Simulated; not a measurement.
# Simulated STM of Rh(111)-(2x1)-Cu, fcc site, part 2 of 3

What would an STM show on Rh(111)-(2x1)-Cu, fcc site at several biases?

Plane-wave DFT, PBE-D3(BJ), built-in PAW (the session's first sound run).

So far, work function, upper face (eV): step 2 (relaxing the slab) 4.05.

## Step 3: Images and spectra

This step: plane-wave DFT, PBE-D3(BJ), built-in PAW; Tersoff-Hamann images.

In the Tersoff-Hamann model the current follows the density of the states between the Fermi level and the bias, at the tip's place. That density is a faint tail, so the mesh is dense, empty bands are added and converged tightly, and narrow windows give the spectrum.

input.yaml reads:

```yaml
crystal:
  lattice:
    - [5.3740115369, 0.0, 0.0]
    - [1.3435028843, 2.3270152556, 0.0]
    - [0.0, 0.0, 25.905849293]
  atoms:
    - { symbol: Rh, position: [0.0, 0.0, 0.3281112271] }
    - { symbol: Rh, position: [0.5, 0.0, 0.3281112271] }
    - { symbol: Rh, position: [0.16666667, 0.33333333, 0.4127998624] }
    - { symbol: Rh, position: [0.66666667, 0.33333333, 0.4127998624] }
    - { symbol: Rh, position: [0.3342714787, 0.6657285213, 0.4966243355] }
    - { symbol: Rh, position: [0.8325294279, 0.6674705721, 0.4967940765] }
    - { symbol: Rh, position: [-0.0051647357, 0.0051647357, 0.580155158] }
    - { symbol: Rh, position: [0.5035377313, -0.0035377313, 0.5811137845] }
    - { symbol: Cu, position: [0.1590095201, 0.3409904799, 0.6573482707] }
kpoints:
  mp_grid: { grid: [12, 24, 1] }
hamiltonian:
  xc: pbe
  dispersion: d3bj
scf:
  occupations: { method: fermi_dirac, width: 0.05 }
  convergence: { dr2_threshold: 1.0e-09 }
  n_extra_bands: 20
efield:
  axis: 3
  dipole_correction: true
  ramp_position: 0.97
  ramp_width: 0.06
output:
  band_densities:
    - { e_range: [-0.05, 0] }
    - { e_range: [-0.4, 0] }
    - { e_range: [-1.2, 0] }
    - { e_range: [0, 0.05] }
    - { e_range: [0, 0.4] }
    - { e_range: [0, 1.2] }
    - { e_range: [-2.0, -1.8] }
    - { e_range: [-1.8, -1.6] }
    - { e_range: [-1.6, -1.4] }
    - { e_range: [-1.4, -1.2] }
    - { e_range: [-1.2, -1.0] }
    - { e_range: [-1.0, -0.8] }
    - { e_range: [-0.8, -0.6] }
    - { e_range: [-0.6, -0.4] }
    - { e_range: [-0.4, -0.2] }
    - { e_range: [-0.2, 0.0] }
    - { e_range: [0.0, 0.2] }
    - { e_range: [0.2, 0.4] }
    - { e_range: [0.4, 0.6] }
    - { e_range: [0.6, 0.8] }
    - { e_range: [0.8, 1.0] }
    - { e_range: [1.0, 1.2] }
    - { e_range: [1.2, 1.4] }
    - { e_range: [1.4, 1.6] }
    - { e_range: [1.6, 1.8] }
    - { e_range: [1.8, 2.0] }
  band_residual_tolerance: 0.0001
  dos: { projected: true, e_range: [-5, 4] }
  write_potential: true
  write_density: true
  volumetric_format: npy
```

Started as:

```console
$ dft run input.yaml --threads 4 --pin off --max-ram 6144MiB --backend cpu --events-out ev --progress --plain --runs-dir out
```

Numbers of over 12 decimals in the logs are rounded to 6 here.

Log:

```text
[...]
Crystal: 9 atoms, lattice volume = 323.963 Å³
Basis set: ecut = 420 eV, 6321 PW (Γ)
Bands: 98, of which v1, the nominal top of the filled ones, is band 78 counted from 1 (77 counted from 0)
Symmetry: 2 space group operations
[...]
k-points: 85 of 288 (time reversal used)
[...]
SCF iter   1: F=—  HF=-57849.167370 eV  |F-HF|=—  |Δ(HF+E_count)|=         —  Δρ=1.12e-2  dr2=5.85e0  ethr=1.77e-3  p=0.083 e·Å  D=4.64e-2 V/Å  ΔV_dip=-1.20 eV  dr2_dipole=2.38e0  V_vac-E_F(+/−)=3.85/5.05 eV  ⟨swp⟩=8.3  Hψ=39675  notcnv=0  defer=258
[...]
SCF iter  12: F=-57849.119443 eV  HF=-57849.119443 eV  |F-HF|=4.00e-10  |Δ(HF+E_count)|=   4.04e-9  Δρ=2.95e-7  dr2=4.88e-10  ethr=1.00e-12  p=0.078 e·Å  D=4.36e-2 V/Å  ΔV_dip=-1.13 eV  dr2_dipole=6.26e-11  V_vac-E_F(+/−)=4.04/5.17 eV  ⟨swp⟩=18.6  Hψ=33262  notcnv=0
SCF 1 converged in 12 iterations: F = -57849.119443 eV  dr2 = 4.88e-10
[...]
SCF converged after 12 iterations
Free energy (F): -57849.119443 eV
[...]
Internal energy: -57849.002698 eV  (E = F + TS)
E sigma→0 (E₀):  -57849.061071 eV
Entropy (-TS):   -0.116745 eV (-12.972 meV/atom)
Fermi energy:    5.353944 eV
Dipole field:    D = 0.043583 V/Å  (p = 0.078028 e·Å, saw-weighted, corrected)
Work function:   Φ+ = 4.0387 eV   Φ− = 5.1678 eV
[...]
--- Band table (eV; the first three rows and the last of 85) ---
  k-point 0: bands = [... 74 lower, 5.0695, 5.3196, 5.3369, 5.6381, 5.7121, 5.8040, 5.8159, 5.9171, ... 16 higher]
  k-point 1: bands = [... 74 lower, 5.0281, 5.1673, 5.3235, 5.5264, 5.5880, 5.6669, 5.7614, 5.8108, ... 16 higher]
  k-point 2: bands = [... 74 lower, 4.8441, 4.9190, 5.1341, 5.3243, 5.4813, 5.6194, 5.7062, 5.7308, ... 16 higher]
  k-point 84: bands = [... 74 lower, 4.6986, 5.3348, 5.4543, 5.8549, 5.9111, 6.1290, 6.1438, 7.9319, ... 16 higher]
--- Band densities, each state counted as filled ---
  window                                       electrons  max residual (eV)  cut levels
  e_range: [-0.05, 0]                           0.958333             4.8e-6           0
  e_range: [-0.4, 0]                            4.763889             4.8e-6           0
  e_range: [-1.2, 0]                           15.986111             4.8e-6           0
  e_range: [0, 0.05]                            0.708333             8.9e-6           0
  e_range: [0, 0.4]                             6.111111             4.2e-5           0
  e_range: [0, 1.2]                            12.972222             4.8e-5           0
  e_range: [-2, -1.8]                           3.437500             2.8e-6           0
  e_range: [-1.8, -1.6]                         3.965278             2.9e-6           0
  e_range: [-1.6, -1.4]                         3.555556             2.7e-6           0
  e_range: [-1.4, -1.2]                         2.750000             2.8e-6           0
  e_range: [-1.2, -1]                           2.576389             2.9e-6           0
  e_range: [-1, -0.8]                           2.770833             2.8e-6           0
  e_range: [-0.8, -0.6]                         3.118056             2.9e-6           0
  e_range: [-0.6, -0.4]                         2.756944             2.8e-6           0
  e_range: [-0.4, -0.2]                         2.201389             2.9e-6           0
  e_range: [-0.2, 0]                            2.562500             4.8e-6           0
  e_range: [0, 0.2]                             3.013889             3.4e-5           0
  e_range: [0.2, 0.4]                           3.097222             4.2e-5           0
  e_range: [0.4, 0.6]                           3.013889             4.8e-5           0
  e_range: [0.6, 0.8]                           2.333333             4.8e-5           0
  e_range: [0.8, 1]                             1.118056             4.8e-5           0
  e_range: [1, 1.2]                             0.395833             3.8e-5           0
  e_range: [1.2, 1.4]                           0.486111             4.1e-5           0
  e_range: [1.4, 1.6]                           0.701389             4.6e-5           0
  e_range: [1.6, 1.8]                           0.513889             4.9e-5           0
  e_range: [1.8, 2]                             0.472222             3.2e-5           0
```

It took 91 s on 4 threads of Intel Xeon at 2.60GHz (Ice Lake), shared host; peak memory 2.9 GiB.

The column dr2 measures how far the density is from self-consistency, as an energy; F and HF (Harris–Foulkes) agree once it is small.

This step gave:

```
energy at zero smearing        : -57849.0611 eV
work function, upper face      : 4.039 eV
work function, lower face      : 5.168 eV
dipole along the normal        : 0.07803 e·Å
decay constant at -0.05 V      : 1.050 Å⁻¹
decay constant at -0.4 V       : 1.102 Å⁻¹
decay constant at -1.2 V       : 1.145 Å⁻¹
decay constant at +0.05 V      : 1.069 Å⁻¹
decay constant at +0.4 V       : 1.040 Å⁻¹
decay constant at +1.2 V       : 0.9901 Å⁻¹
step between the vacuum levels : -1.129 eV
```

Tip height over the top atom over a1 and a2. Constant current at the density 6.350e-05 e/Å^3, sample bias +0.4 V.

Ten even steps from '0' (3.16 Å) to '9' (3.68 Å):
```
899999865310002457
899998865310002457
899998865310012457
899998765310012457
899998765310012457
899998765310002457
899998765310002457
899998765310002457
899999865310002457
899999865310002457
899999865310002457
899999865310002457
899999865310002457
899999865310002357
899999865310002357
899999865310002357
899999865310002457
899999865310002457
```
Columns: a1 from 0 to 0.944; rows upwards: a2 from 0 to 0.944.

Tip height over the top atom over a1 and a2. Constant current at the density 2.510e-04 e/Å^3, sample bias +1.2 V.

Ten even steps from '_' (3.12 Å) to '@' (3.70 Å):
```
%%@@@@@@@@@@%%**++--::______::==++##
%%@@@@@@@@@@%%**++--::______::==++##
%%@@@@@@@@%%%%**++--..____..::==++##
%%@@@@@@@@%%%%**++--..____..::==++##
%%@@@@@@@@%%%%**++--..____..::==++##
%%@@@@@@@@%%%%**++--..______::==++##
%%@@@@@@@@%%%%**++--..______::==**##
%%@@@@@@@@@@%%**++--..______::==++##
%%@@@@@@@@@@%%**++--..______::==++##
%%@@@@@@@@@@%%**++--..______::==++##
%%@@@@@@@@@@%%**++--..______::==++##
%%@@@@@@@@@@%%**++--..______::==++##
%%@@@@@@@@@@%%**++--..______::==++##
%%@@@@@@@@@@%%##++--..______::==++##
%%@@@@@@@@@@%%##++--..______::==++##
%%@@@@@@@@@@%%##++--..______::==++##
%%@@@@@@@@@@%%##++--..______::==++##
%%@@@@@@@@@@%%##++--::______::==++##
```
Columns: a1 from 0 to 0.944; rows upwards: a2 from 0 to 0.944.

Tip height over the top atom over a1 and a2. Constant current at the density 3.553e-05 e/Å^3, sample bias -0.4 V.

Values in Å, 12 rows by 16 columns, each cell a mean:
```
3.59 3.63 3.66 3.66 3.64 3.60 3.54 3.46 3.36 3.27 3.22 3.21 3.26 3.35 3.44 3.52
3.59 3.63 3.66 3.66 3.64 3.60 3.54 3.46 3.36 3.27 3.22 3.21 3.26 3.35 3.44 3.52
3.59 3.64 3.66 3.66 3.64 3.60 3.54 3.46 3.36 3.27 3.21 3.21 3.27 3.35 3.44 3.52
3.60 3.64 3.66 3.66 3.64 3.60 3.53 3.46 3.36 3.27 3.21 3.21 3.27 3.35 3.44 3.53
3.60 3.64 3.66 3.66 3.64 3.60 3.53 3.45 3.35 3.27 3.21 3.21 3.26 3.35 3.44 3.53
3.60 3.64 3.66 3.66 3.64 3.60 3.53 3.45 3.35 3.27 3.21 3.21 3.26 3.35 3.44 3.53
3.60 3.64 3.67 3.67 3.64 3.60 3.54 3.46 3.35 3.26 3.21 3.20 3.26 3.35 3.44 3.53
3.60 3.64 3.67 3.67 3.65 3.60 3.54 3.46 3.35 3.27 3.21 3.20 3.26 3.34 3.44 3.52
3.60 3.64 3.66 3.67 3.65 3.60 3.54 3.46 3.36 3.27 3.21 3.20 3.26 3.34 3.43 3.52
3.59 3.64 3.66 3.67 3.65 3.60 3.54 3.46 3.36 3.27 3.21 3.20 3.26 3.34 3.43 3.52
3.59 3.64 3.66 3.66 3.64 3.60 3.54 3.46 3.36 3.27 3.21 3.21 3.26 3.34 3.43 3.52
3.59 3.63 3.66 3.66 3.64 3.60 3.54 3.46 3.36 3.27 3.21 3.21 3.26 3.34 3.43 3.52
```
Columns: a1 from 0 to 0.944; rows upwards: a2 from 0 to 0.944.

Tip height over the top atom over a1 and a2. Constant current at the density 6.276e-05 e/Å^3, sample bias -1.2 V.

Values in Å, 12 rows by 16 columns, each cell a mean:
```
3.59 3.63 3.66 3.66 3.64 3.60 3.54 3.46 3.35 3.27 3.21 3.21 3.26 3.35 3.44 3.52
3.59 3.64 3.66 3.66 3.64 3.60 3.53 3.45 3.35 3.26 3.21 3.21 3.26 3.35 3.44 3.52
3.60 3.64 3.66 3.66 3.63 3.59 3.53 3.45 3.35 3.26 3.21 3.21 3.26 3.35 3.45 3.53
3.60 3.64 3.66 3.66 3.64 3.59 3.53 3.45 3.35 3.26 3.20 3.21 3.26 3.35 3.45 3.53
3.60 3.64 3.66 3.66 3.64 3.59 3.53 3.45 3.34 3.26 3.20 3.20 3.26 3.35 3.45 3.53
3.60 3.65 3.67 3.66 3.64 3.59 3.53 3.45 3.34 3.25 3.20 3.20 3.26 3.35 3.45 3.53
3.60 3.65 3.67 3.67 3.64 3.60 3.53 3.45 3.34 3.25 3.19 3.19 3.25 3.35 3.44 3.53
3.60 3.65 3.67 3.67 3.65 3.60 3.54 3.45 3.35 3.25 3.19 3.19 3.25 3.34 3.44 3.53
3.60 3.64 3.67 3.67 3.65 3.60 3.54 3.46 3.35 3.26 3.20 3.19 3.25 3.34 3.44 3.52
3.60 3.64 3.66 3.67 3.65 3.60 3.54 3.46 3.35 3.26 3.20 3.19 3.25 3.34 3.43 3.52
3.59 3.64 3.66 3.66 3.64 3.60 3.54 3.46 3.35 3.26 3.20 3.20 3.25 3.34 3.43 3.52
3.59 3.64 3.66 3.66 3.64 3.60 3.54 3.46 3.35 3.26 3.21 3.20 3.26 3.34 3.44 3.52
```
Columns: a1 from 0 to 0.944; rows upwards: a2 from 0 to 0.944.

Density over a1 and a2. Constant height 3.5 Å over the top atom, sample bias -1.2 V.

Ten even steps from '_' (3.37 × 1e-5 e/Å³) to '@' (9.57 × 1e-5 e/Å³):
```
**%%@@@@@@%%**++--::________..::--++
**%%@@@@@@%%**++--::________..::--++
##%%@@@@@@%%**++--::________..::--++
##%%@@@@@@%%**++--::________..::--++
##%%@@@@@@%%**++--::________..::--++
##%%@@@@@@%%**++--::________..::--++
##%%@@@@@@%%**++--..________..::--++
##%%@@@@@@%%**++--..________..::--++
##%%@@@@@@%%**++--..________..::--++
##%%@@@@@@%%**++--..________..::--++
##%%@@@@@@%%**++--..________..::--++
##%%@@@@@@%%**++--::________..::--++
##%%@@@@@@%%##++--::________..::--++
##%%@@@@@@%%##++--::________..::--++
##%%@@@@@@%%##++--::________..::--++
**%%@@@@@@%%##++--::________..::--++
**%%@@@@@@%%##++--::________..::--++
**%%@@@@@@%%**++--::________..::--++
```
Columns: a1 from 0 to 0.944; rows upwards: a2 from 0 to 0.944.

The local density of states 4 A over the top atom by energy, zero at the Fermi level; values in e/(Å³ eV):

| energy (eV) | mean over the cell | over Cu (atom 9) | over Rh (atom 7) |
| --- | --- | --- | --- |
| -1.90 | 5.0e-6 | 6.7e-6 | 6.6e-6 |
| -1.70 | 6.5e-6 | 9.4e-6 | 8.5e-6 |
| -1.50 | 6.9e-6 | 9.6e-6 | 8.0e-6 |
| -1.30 | 6.8e-6 | 9.8e-6 | 7.1e-6 |
| -1.10 | 7.1e-6 | 1.1e-5 | 8.7e-6 |
| -0.90 | 1.1e-5 | 1.6e-5 | 1.3e-5 |
| -0.70 | 1.3e-5 | 1.9e-5 | 1.6e-5 |
| -0.50 | 9.8e-6 | 1.3e-5 | 1.2e-5 |
| -0.30 | 2.7e-5 | 3.8e-5 | 3.3e-5 |
| -0.10 | 3.2e-5 | 4.4e-5 | 3.7e-5 |
| -0.03 | 7.5e-5 | 1.0e-4 | 8.7e-5 |
| 0.03 | 7.0e-5 | 1.0e-4 | 8.5e-5 |
| 0.10 | 4.8e-5 | 7.0e-5 | 5.9e-5 |
| 0.30 | 6.5e-5 | 8.8e-5 | 7.6e-5 |
| 0.50 | 9.1e-5 | 1.3e-4 | 1.1e-4 |
| 0.70 | 4.9e-5 | 7.0e-5 | 5.8e-5 |
| 0.90 | 1.1e-4 | 1.6e-4 | 1.4e-4 |
| 1.10 | 1.0e-4 | 1.4e-4 | 1.2e-4 |
| 1.30 | 1.5e-4 | 2.0e-4 | 1.8e-4 |
| 1.50 | 2.1e-4 | 2.8e-4 | 2.4e-4 |
| 1.70 | 2.0e-4 | 2.6e-4 | 2.3e-4 |
| 1.90 | 4.2e-4 | 5.2e-4 | 4.6e-4 |

States from -1.2 to 0 eV. The planar mean of the window's density by height over the top atom:

| height over the top atom (Å) | planar mean of the window's density (e/Å³) |
| --- | --- |
| 1.50 | 0.00513 |
| 1.75 | 0.00305 |
| 2.00 | 0.00178 |
| 2.25 | 0.00103 |
| 2.50 | 5.9e-4 |
| 2.75 | 3.4e-4 |
| 3.00 | 1.9e-4 |
| 3.25 | 1.1e-4 |
| 3.50 | 6.3e-5 |
| 3.75 | 3.5e-5 |
| 4.00 | 2.0e-5 |
| 4.25 | 1.1e-5 |
| 4.50 | 6.3e-6 |
| 4.75 | 3.6e-6 |
| 5.00 | 2.0e-6 |
| 5.25 | 1.1e-6 |
| 5.50 | 6.3e-7 |
| 5.75 | 3.5e-7 |
| 6.00 | 2.0e-7 |
| 6.25 | 1.1e-7 |
| 6.50 | 6.4e-8 |
| 6.75 | 3.6e-8 |
| 7.00 | 2.1e-8 |

Projected DOS per atom over height of the atomic layer and energy from the Fermi level. Layers: Rh2 Rh2 Rh2 Rh2 Cu from below.

Ten even steps from '_' (0.11 states/eV) to '@' (6.89 states/eV), each cell a mean:
```
__________
__________
__________
__________
__________
__________
__________
..________
::::::::__
::::::::__
::....::__
::....::..
::....::::
::......%%
::......@@
--..::::++
::::::::::
::::::::::
........__
........__
......::__
..::....__
```
Columns: height of the atomic layer (Å) from 8.5 to 17.0; rows upwards: energy from the Fermi level (eV) from -4.97 to 3.92.

Band density in the ca plane at fractional y = 0.333, with atoms of Rh and Cu within 0.2 Å of it.

Ten steps, logarithmic in the rise over the least value, from '0' (0.000 Å⁻³) to '9' (0.073 Å⁻³), each cell a mean:
```
66653122211355432466653212221100000000000000
65653122221355442466653211111000000000000000
44442356653233332344442111000000000000000000
22222478874111111122221100000000000000000000
11112589973101110112211100000000000000000000
32222587863112221233222110000000000000000000
55542355542244432344443111100000000000000000
76663122211355531455663211111000000000000000
66653122221355431355653112221100000000000000
44442355652233331244442123332100000000000000
22211478863111211122210367532110000000000000
11111478853001110111110489733210000000000000
22222477763112211122221377542110000000000000
54442355543233321344542123332100000000000000
```
Columns run along c (16.0 Å, from fractional 0.31 to 0.93 of the cell), rows up along a (5.4 Å). Atoms in or near the plane, at fractional coordinates: Rh at (0.41, 0.17), Rh at (0.41, 0.67), Cu at (0.66, 0.16).

Band density in the ca plane at fractional y = 0.333, with atoms of Rh and Cu within 0.2 Å of it.

Ten steps, logarithmic in the rise over the least value, from '0' (0.00 Å⁻³) to '9' (0.46 Å⁻³), each cell a mean:
```
55642122221245532356653111211000000000000000
55542123321245532355553211110000000000000000
34332356652234321234332110000000000000000000
22212478863112210122221100000000000000000000
11112579863111110111111100000000000000000000
22212478763112211122221100000000000000000000
44432356542234421244442110000000000000000000
56542122211355531355653211110000000000000000
55542123321355531345553111211000000000000000
44321356642234421234431123322100000000000000
22212478863112210122210367532100000000000000
11112578863111110111110499732100000000000000
22212478763112211122221367532100000000000000
44432255542234421344442123321100000000000000
```
Columns run along c (16.0 Å, from fractional 0.31 to 0.93 of the cell), rows up along a (5.4 Å). Atoms in or near the plane, at fractional coordinates: Rh at (0.41, 0.17), Rh at (0.41, 0.67), Cu at (0.66, 0.16).

Band density in the ca plane at fractional y = 0.333, with atoms of Rh and Cu within 0.2 Å of it.

Values in Å⁻³, 8 rows by 16 columns, each cell a mean:
```
0.2 0.1 0.0 0.0 0.1 0.1 0.1 0.2 0.0 0.0 0.0 0.0 0.0 0.0 0.0 0.0
0.1 0.0 0.2 0.2 0.1 0.1 0.1 0.1 0.0 0.0 0.0 0.0 0.0 0.0 0.0 0.0
0.0 0.0 0.6 0.3 0.0 0.0 0.0 0.0 0.0 0.0 0.0 0.0 0.0 0.0 0.0 0.0
0.1 0.0 0.3 0.2 0.0 0.0 0.1 0.1 0.0 0.0 0.0 0.0 0.0 0.0 0.0 0.0
0.2 0.1 0.0 0.0 0.1 0.1 0.1 0.2 0.0 0.0 0.0 0.0 0.0 0.0 0.0 0.0
0.1 0.0 0.2 0.2 0.1 0.1 0.0 0.1 0.1 0.1 0.0 0.0 0.0 0.0 0.0 0.0
0.0 0.0 0.6 0.3 0.0 0.0 0.0 0.0 0.4 1.3 0.0 0.0 0.0 0.0 0.0 0.0
0.1 0.0 0.3 0.2 0.0 0.0 0.1 0.1 0.1 0.2 0.0 0.0 0.0 0.0 0.0 0.0
```
Columns run along c (16.0 Å, from fractional 0.31 to 0.93 of the cell), rows up along a (5.4 Å). Atoms in or near the plane, at fractional coordinates: Rh at (0.41, 0.17), Rh at (0.41, 0.67), Cu at (0.66, 0.16).

By hand: a state at energy E under a flat barrier decays with κ = 0.512 √(barrier in eV) Å⁻¹. For the window at +0.05 V the mean barrier is 4.04 − (+0.03) = 4.01 eV, so κ = 1.03 Å⁻¹ for states at the zone centre; the fit gives 1.07 Å⁻¹. It is larger, as for states with momentum along the surface, which decay faster.

Over the biases and setpoints the corrugation runs from 0.46 to 0.59 Å.

(Part 2 of 3 ends here.)

[Logs are printed without paths, hosts, clocks, repeated set-up lines and the standing remarks that a program may print on its own settings, such as how far it seeks lower states.]

[Hosts, paths, dates, database ids (printed as entryN), source tags and the programs' standing remarks are cut or masked in the printed files.]
